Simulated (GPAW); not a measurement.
# Full monolayers on Rh(110): dipole and work function

One adsorbate to each surface atom of Rh(110). How do the overlayers move the work function, and does the slab's dipole account for it?

Set-up. GPAW 26.7.0, plane waves with PAW setups, PBE; 5 layers of Rh at the tabulated lattice constant, the lower ones held, adsorbate and upper ones relaxed in a 1×1 cell of 10.211 Å², a dipole layer in the vacuum. The dipole counts positive along the outward normal of the covered face; e/ε0 = 180.95 V Å.

What came out, but for one run:

| adsorbate | height (Å) | dipole (e Å) | bare face (eV) | covered face (eV) |
| --- | --- | --- | --- | --- |
| Cl | 1.98 | −0.0411 | 4.76 | 5.49 |
| C | 0.16 | −0.0554 | 4.41 | 5.39 |
| Si | 1.30 | −0.0020 | 4.61 | 4.64 |
| Mg | 2.56 | 0.0413 | 4.57 | 3.83 |
| Na | 1.92 | 0.1169 | 4.72 | 2.64 |
| B | 1.82 | −0.0679 | 4.52 | ? |

To predict: What is the work function of the face covered with B?

Worked answer. A layer of dipoles p on area A makes a potential step of −e p/(ε0 A), so the covered face lies above the bare one by 180.95 × 0.0679 / 10.211 = 1.20 eV, which gives 4.52 + 1.20 = 5.72 eV; the run gives 5.73 eV. Over the whole set the covered face runs from 5.73 eV (B) to 2.64 eV (Na), while the bare lower face stays between 4.41 and 4.76 eV. Among the 6 single atoms the step follows the electronegativity loosely (r = 0.82). The agreement is built in: with a dipole layer the step equals the dipole term up to numerical noise, so it checks the arithmetic, not the physics.

**Limits.** One starting site was tried for each adsorbate, and a full monolayer is often more than a real surface holds. 5 layers are thin, so the bare face feels the overlayer. No run was spin-polarised, so magnetic states weren't tested.

Measured cost of this study's runs, whether or not they are used above (GPAW, PBE, 6 atoms, k-mesh 8×12), on shared hosts:

| run | formula | cutoff | hardware | wall time |
| --- | --- | --- | --- | --- |
| relaxation | NaRh5 | 400 eV | 1 thread of Arm Neoverse V2 | 66 min |
| whole script | NaRh5 | 400 eV | 1 thread of Arm Neoverse V2 | 5.8 min |
| relaxation | SiRh5 | 400 eV | 1 thread of Arm Neoverse V1 | 83 min |
| whole script | SiRh5 | 400 eV | 1 thread of Arm Neoverse V1 | 7.7 min |
| relaxation | Rh5Cl | 400 eV | 1 thread of Arm Neoverse V1 | 81 min |
| whole script | Rh5Cl | 400 eV | 1 thread of Arm Neoverse V1 | 7.1 min |
| relaxation | Rh5C | 500 eV | 1 thread of Arm Neoverse V1 | 83 min |
| whole script | Rh5C | 500 eV | 1 thread of Arm Neoverse V1 | 7.5 min |
| relaxation | MgRh5 | 400 eV | 1 thread of Arm Neoverse V1 | 2.2 h |
| whole script | MgRh5 | 400 eV | 1 thread of Arm Neoverse V1 | 11 min |
| relaxation | BRh5 | 500 eV | 1 thread of Intel Xeon Platinum 8488C (Sapphire Rapids) | 88 min |
| whole script | BRh5 | 500 eV | 1 thread of Intel Xeon Platinum 8488C (Sapphire Rapids) | 6.4 min |
